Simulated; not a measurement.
# Hf2Zr in the C11b ordering: electron–phonon coupling and resistivity

The plan: relax Hf2Zr in the C11b ordering, check its phonons, and, if the lattice is stable, compute its Eliashberg function and ρ(T).

Main program and level: unnamed code; DFT PBEsol, scalar-relativistic, plane waves, PAW, in the first sound run; inputs show where later runs differ.

This is a report of a sequence of runs, with most program output left out.

The structure was built from a prototype and need not be the compound's stable phase.

## Step 1: The structure

Symmetry: I4/mmm, No. 139, tetragonal system. Conventional cell: a = 3.568 Å, b = 3.568 Å, c = 10.704 Å, α = 90.00°, β = 90.00°, γ = 90.00°. Nearest to Zr lie 8 Hf at 3.09 Å. Nearest to Hf lie 4 Hf at 3.09 Å and 4 Zr at 3.09 Å. Farther neighbours are not listed.

## Step 2: Relaxation

Lattice constant and positions set the bands and the force constants, so the cell is relaxed first.

Input file input.yaml:

```yaml
crystal:
  lattice:
    - [3.56807, 0.0, 0.0]
    - [0.0, 3.56807, 0.0]
    - [1.78404, 1.78404, 5.35211]
  atoms:
    - { symbol: Zr, position: [0.0, 0.0, 0.0] }
    - { symbol: Hf, position: [0.66666667, 0.66666667, 0.66666667] }
    - { symbol: Hf, position: [0.33333333, 0.33333333, 0.33333333] }
kpoints:
  mp_grid: { grid: [10, 10, 10] }
hamiltonian:
  xc: pbesol
scf:
  occupations: { method: gaussian, width: 0.1 }
output:
  forces: true
  stress: true
  eigenvalues: true
relax:
  adjacent_minimum: "off"
  f_tol: 0.005
  max_steps: 80
  cell: { stress_tol: 0.05 }
```

Run with:

```
dft run input.yaml --threads 4 --pin off --max-ram 8192MiB --backend cpu --events-out ev --progress --plain --runs-dir out
```

It took 46 s on 4 threads of Intel Xeon Platinum 8375C at 2.90GHz (Ice Lake), shared host; peak memory 0.64 GiB.

The steps of the relaxation:

```csv
step,energy less that of the first step (eV),largest force component (eV/Å),pressure (GPa),volume (Å³)
1,0.0000,0.0342,-5.43,68.14
2,0.0408,0.1244,8.36,59.87
3,-0.0683,0.0014,-0.51,64.62
4,-0.0691,0.0005,0.05,64.26
5,-0.0692,0.0010,0.06,64.26
6,-0.0718,0.0031,0.02,64.31
7,-0.1008,0.0201,0.65,64.21
8,-0.1492,0.0229,1.33,64.24
9,-0.2181,0.0346,1.57,64.36
10,-0.2679,0.0176,0.07,65.16
11,-0.2739,0.0336,0.19,64.97
12,-0.2748,0.0033,-0.09,65.18
13,-0.2749,0.0044,0.13,65.06
14,-0.2749,0.0001,0.00,65.13
15*,-0.2936,0.0031,0.46,65.13
16,-0.2978,0.0032,0.13,65.34
17,-0.2983,0.0023,0.00,65.42
18*,-0.2984,0.0025,0.00,65.42
```

Relaxation steps marked * repeat the geometry before them on a plane-wave basis chosen anew for their cell, so energy and pressure can jump there. Relaxation steps 2, 13 were tried and not accepted.

The run keeps the 16 symmetry operations that it works with, so distortions that break them were not tested.

| cell as run | before | after | change |
| --- | --- | --- | --- |
| a (Å) | 3.568 | 3.133 | -12.2 % |
| b (Å) | 3.568 | 3.133 | -12.2 % |
| c (Å) | 5.917 | 7.022 | +18.7 % |
| α (°) | 72.45 | 77.11 | +6.4 % |
| β (°) | 72.45 | 77.11 | +6.4 % |
| volume (Å³/atom) | 22.71 | 21.81 | -4.0 % |

The atoms that moved most (Å, as changes of fractional coordinates times the final cell):

| atom | dx | dy | dz | length |
| --- | --- | --- | --- | --- |
| Hf2 | 0.000 | 0.000 | -0.035 | 0.035 |
| Hf3 | 0.000 | 0.000 | 0.035 | 0.035 |

Final coordinates:

```xyz
3
Lattice="3.1332 0.0000 0.0000 0.0000 3.1332 0.0000 1.5666 1.5666 6.6638" Properties=species:S:1:pos:R:3 pbc="T T T"
Zr    0.0000    0.0000    0.0000
Hf    3.1332    3.1332    4.4072
Hf    1.5666    1.5666    2.2566
```

This step gave:

- pressure: -0.001257 GPa
- volume per atom: 21.81 Å³
- metallic on mesh: yes
- gap on the k-mesh: 0 eV

The largest force is now 0.0025 eV/Å and the largest stress component 0.027 GPa.

## Step 3: Tight relaxation

Phonons are second derivatives about the minimum, so the remaining forces must be small: the thresholds are tightened.

Input file input.yaml:

```yaml
crystal:
  lattice:
    - [3.1331690847, 0.0, -1.4635e-06]
    - [0.0, 3.1331690847, -1.4635e-06]
    - [1.566587655, 1.566587655, 6.6637951772]
  atoms:
    - { symbol: Zr, position: [0.0, 0.0, 0.0] }
    - { symbol: Hf, position: [0.6693159941, 0.6693159941, 0.6613680119] }
    - { symbol: Hf, position: [0.3306840059, 0.3306840059, 0.3386319881] }
kpoints:
  mp_grid: { grid: [10, 10, 10] }
hamiltonian:
  xc: pbesol
scf:
  occupations: { method: methfessel_paxton, width: 0.2 }
output:
  forces: true
  stress: true
  eigenvalues: true
relax:
  adjacent_minimum: "off"
  f_tol: 0.001
  max_steps: 60
  cell: { stress_tol: 0.01 }
```

Run time: 9.1 s. Hardware: 4 threads; peak memory 0.62 GiB.

Relaxation path:

```
step  energy less that of the first step (eV)  largest force component (eV/Å)  pressure (GPa)  volume (Å³)
   1                                   0.0000                          0.0041           -0.07        65.42
   2                                  -0.0001                          0.0011            0.10        65.31
   3                                  -0.0001                          0.0003            0.00        65.37
   4                                  -0.0001                          0.0003            0.00        65.37
```

The log counts 1 steps on a newly chosen plane-wave basis, not all of them marked here; energy and pressure can jump at such steps.

```csv
"conventional cell, symmetrised",before,after,change
a (Å),3.133,3.135,+0.1 %
b (Å),3.133,3.135,+0.1 %
c (Å),13.328,13.301,-0.2 %
volume (Å³/atom),21.81,21.79,-0.1 %
```

The relaxed structure:

```xyz
3
Lattice="3.1352 0.0000 0.0000 0.0000 3.1352 0.0000 1.5676 1.5676 6.6505" Properties=species:S:1:pos:R:3 pbc="T T T"
Zr    0.0000    0.0000    0.0000
Hf    3.1352    3.1352    4.3995
Hf    1.5676    1.5676    2.2510
```

This step gave:

| Property | Result |
| --- | --- |
| pressure | 0.001320 GPa |
| volume per atom | 21.79 Å³ |

The largest force is now 2.9e-4 eV/Å and the largest stress component 0.0023 GPa, small enough for phonons.

## Step 4: Phonons: q 2×2×2, k 6×6×6

Before any scattering is computed, the phonons show whether the structure is a minimum.

Input file input.yaml:

```yaml
crystal:
  lattice:
    - [3.135180083, 0.0, -1.4644e-06]
    - [0.0, 3.135180083, -1.4644e-06]
    - [1.5675931479, 1.5675931479, 6.6505424141]
  atoms:
    - { symbol: Zr, position: [0.0, 0.0, 0.0] }
    - { symbol: Hf, position: [0.6692350019, 0.6692350019, 0.6615299962] }
    - { symbol: Hf, position: [0.3307649981, 0.3307649981, 0.3384700038] }
kpoints:
  mp_grid: { grid: [6, 6, 6] }
hamiltonian:
  xc: pbesol
scf:
  occupations: { method: methfessel_paxton, width: 0.2 }
output:
  eigenvalues: true
phonons:
  method: dfpt
  qmesh: [2, 2, 2]
  temperatures: { t_max: 1000, t_step: 50 }
  qpath:
    path:
      - [[0.0, 0.0, 0.0], [0.5, 0.5, 0.5], [0.5, 0.5, 0.75], [0.5, 0.0, 0.5], [0.0, 0.0, 0.0], [0.0, 0.0, 0.5], [0.47222074, 0.0, 0.73611037]]
      - [[0.52777926, 0.0, 0.26388963], [0.0, 0.0, 0.0]]
      - [[0.5, 0.5, 0.5], [0.52777926, 0.47222074, 0.5]]
      - [[0.47222074, 0.47222074, 0.97222074], [0.0, 0.0, 0.5]]
    npoints: 10
```

Run time: 2.5 min. Hardware: 4 threads; peak memory 1.2 GiB.

Numbers from this step:

```
zero point energy                                                              : 0.05035 eV/cell
share of imaginary modes in the plain interpolation between solved wavevectors : 0
highest frequency, solved or plainly interpolated                              : 154.3 cm⁻¹
Debye temperature (second moment)                                              : 175 K
```

Solved on the 2×2×2 mesh alone; all other wavevectors are interpolated. Phonon branches along the path, in cm⁻¹:

| point | branch 1 | branch 2 | branch 3 | branch 4 | branch 5 | branch 6 | branch 7 | branch 8 | branch 9 |
| --- | --- | --- | --- | --- | --- | --- | --- | --- | --- |
| Γ | 0 | 0 | 0 | 90 | 90 | 97 | 97 | 120 | 144 |
| halfway | 51 | 69 | 80 | 88 | 96 | 98 | 108 | 121 | 121 |
| X | 83 | 93 | 99 | 102 | 105 | 115 | 117 | 137 | 154 |
| halfway | 86 | 94 | 99 | 99 | 105 | 115 | 117 | 140 | 152 |
| P | 93 | 93 | 94 | 99 | 105 | 116 | 116 | 146 | 146 |
| halfway | 76 | 77 | 78 | 90 | 102 | 105 | 112 | 120 | 133 |
| N | 48 | 50 | 54 | 72 | 80 | 97 | 106 | 112 | 124 |
| halfway | 23 | 55 | 68 | 77 | 85 | 87 | 96 | 116 | 132 |
| Γ | 0 | 0 | 0 | 90 | 90 | 97 | 97 | 120 | 144 |
| halfway | 23 | 23 | 41 | 80 | 80 | 95 | 95 | 110 | 146 |
| M | 42 | 42 | 63 | 63 | 67 | 92 | 92 | 95 | 148 |
| halfway | 42 | 46 | 56 | 61 | 83 | 90 | 92 | 106 | 140 |
| S | 52 | 53 | 54 | 66 | 71 | 102 | 103 | 120 | 120 |
| jump to S0 | 52 | 53 | 54 | 66 | 71 | 102 | 103 | 120 | 120 |
| halfway | 22 | 60 | 70 | 78 | 87 | 88 | 92 | 120 | 128 |
| Γ | 0 | 0 | 0 | 90 | 90 | 97 | 97 | 120 | 144 |
| jump to X | 83 | 93 | 99 | 102 | 105 | 115 | 117 | 137 | 154 |
| halfway | 83 | 94 | 99 | 102 | 105 | 115 | 117 | 137 | 154 |
| R | 83 | 94 | 98 | 101 | 105 | 115 | 117 | 137 | 154 |
| jump to G | 83 | 94 | 98 | 101 | 105 | 115 | 117 | 137 | 154 |
| halfway | 56 | 65 | 66 | 82 | 84 | 94 | 103 | 117 | 132 |
| M | 42 | 42 | 63 | 63 | 67 | 92 | 92 | 95 | 148 |

Lowest modes at the softest wavevector of the mesh. The modes at q = (0.000, 0.000, 0.500) (shares of kinetic energy by element, %):

```csv
mode,frequency (cm⁻¹),Zr %,Hf %
1,42.2,0,100
2,42.2,0,100
3,63.3,57,43
4,63.3,57,43
5,66.8,0,100
6,92.3,43,57
```

Displacements in mode 1 (42.2 cm⁻¹), the largest set to 1, in the home cell (x, y, z of the real part, then of the imaginary part):
```
Zr1  0.00  0.00  0.00  0.00  0.00  0.00
Hf2  0.01  1.00  0.00 -0.08  0.00  0.00
Hf3  0.01  1.00  0.00 -0.08  0.00  0.00
```

Displacements in mode 5 (66.8 cm⁻¹), the largest set to 1, in the home cell:
```
Zr1 0.00 0.00 0.00
Hf2 0.00 0.00 1.00
Hf3 0.00 0.00 1.00
```

Among the solved wavevectors the lowest mode, translations apart, is 42.2 cm⁻¹, so these are real on this k mesh.

## Step 5: Coupling and resistivity: q 2×2×2, k 6×6×6, scattering 8×8×8

A first run on coarse meshes.

input.yaml: that of step 4 with these lines changed.

```diff
@@ -28 +28,5 @@
     npoints: 10
+  electrical_resistivity:
+    mesh: [8, 8, 8]
+    temperatures: [20.0, 50.0, 77.0, 100.0, 150.0, 200.0, 300.0, 400.0, 600.0, 800.0]
+  electron_occupations: "off"
```

Elapsed: 4.1 min, on 4 threads; peak memory 1.3 GiB.

This step gave:

```yaml
resistivity_at_300_k: 41.95 μΩ cm, mean of the axes
coupling_constant_lambda: 1.303
density_of_states_at_the_fermi_level: 2.213 states/eV a spin and cell
log_mean_phonon_energy_omega_log: 10.02 meV
transport_coupling_constant_lambda_tr: 1.283, 1.283, 1.26 (xx, yy, zz)
drude_plasma_energy: 6.216, 6.216, 5.521 eV (xx, yy, zz)
resistivity_times_mean_free_path: 6, 6, 8.124 × 10⁻¹⁶ Ω m² (xx, yy, zz)
second_moment_phonon_energy_omega: 11.49 meV, from the broadened α²F curve
```

The Eliashberg function α²F has structure finer than the step of the table below, so its rows give means over 0.5 meV, whole bins alone (the curve runs from 0.075 to 19.1 meV). Peaks (meV: height): α²F 11.13: 0.823, 12.18: 1.10, 14.12: 1.39, 15.92: 0.678; α²F tr 11.13: 0.782, 12.18: 0.929, 14.12: 1.27, 15.92: 0.725.

The Eliashberg function α²F by phonon energy; means over each step:

```
phonon energy (meV)      α²F   α²F tr
                0.5   1.4e-4   1.1e-4
                1.0  0.00147   9.0e-4
                1.5  0.00559  0.00357
                2.0   0.0118  0.00826
                2.5   0.0196   0.0156
                3.0   0.0302   0.0268
                3.5   0.0432   0.0411
                4.0   0.0596   0.0594
                4.5   0.0792   0.0826
                5.0    0.110    0.116
                5.5    0.154    0.161
                6.0    0.218    0.233
                6.5    0.251    0.264
                7.0    0.294    0.294
                7.5    0.323    0.328
                8.0    0.363    0.377
                8.5    0.397    0.416
                9.0    0.423    0.453
                9.5    0.517    0.552
               10.0    0.612    0.649
               10.5    0.584    0.601
               11.0    0.680    0.666
               11.5    0.688    0.635
               12.0    0.893    0.751
               12.5    0.926    0.830
               13.0    0.844    0.790
               13.5    0.574    0.554
               14.0     1.09     1.02
               14.5     1.08    0.960
               15.0    0.307    0.304
               15.5    0.557    0.538
               16.0    0.648    0.693
               16.5    0.501    0.530
               17.0    0.375    0.371
               17.5    0.296    0.263
               18.0    0.190    0.156
               18.5   0.0466   0.0392
```

By its own test the run is not converged in the mesh. λ = 1.30 and 42.0 μΩ cm at 300 K. The run's own test puts 76 % between its two finest meshes on the component of the resistivity at 300 K that moves most, so it is not converged. By the run's own test λ moves by 14 % between its two finest scattering meshes.

[end of part 1 of 3]

[Logs are printed without paths, hosts, clocks, repeated set-up lines and the standing remarks that a program may print on its own settings, such as how far it seeks lower states.]

[Hosts, paths, dates, database ids (printed as entryN), source tags and the programs' standing remarks are cut or masked in the printed files.]
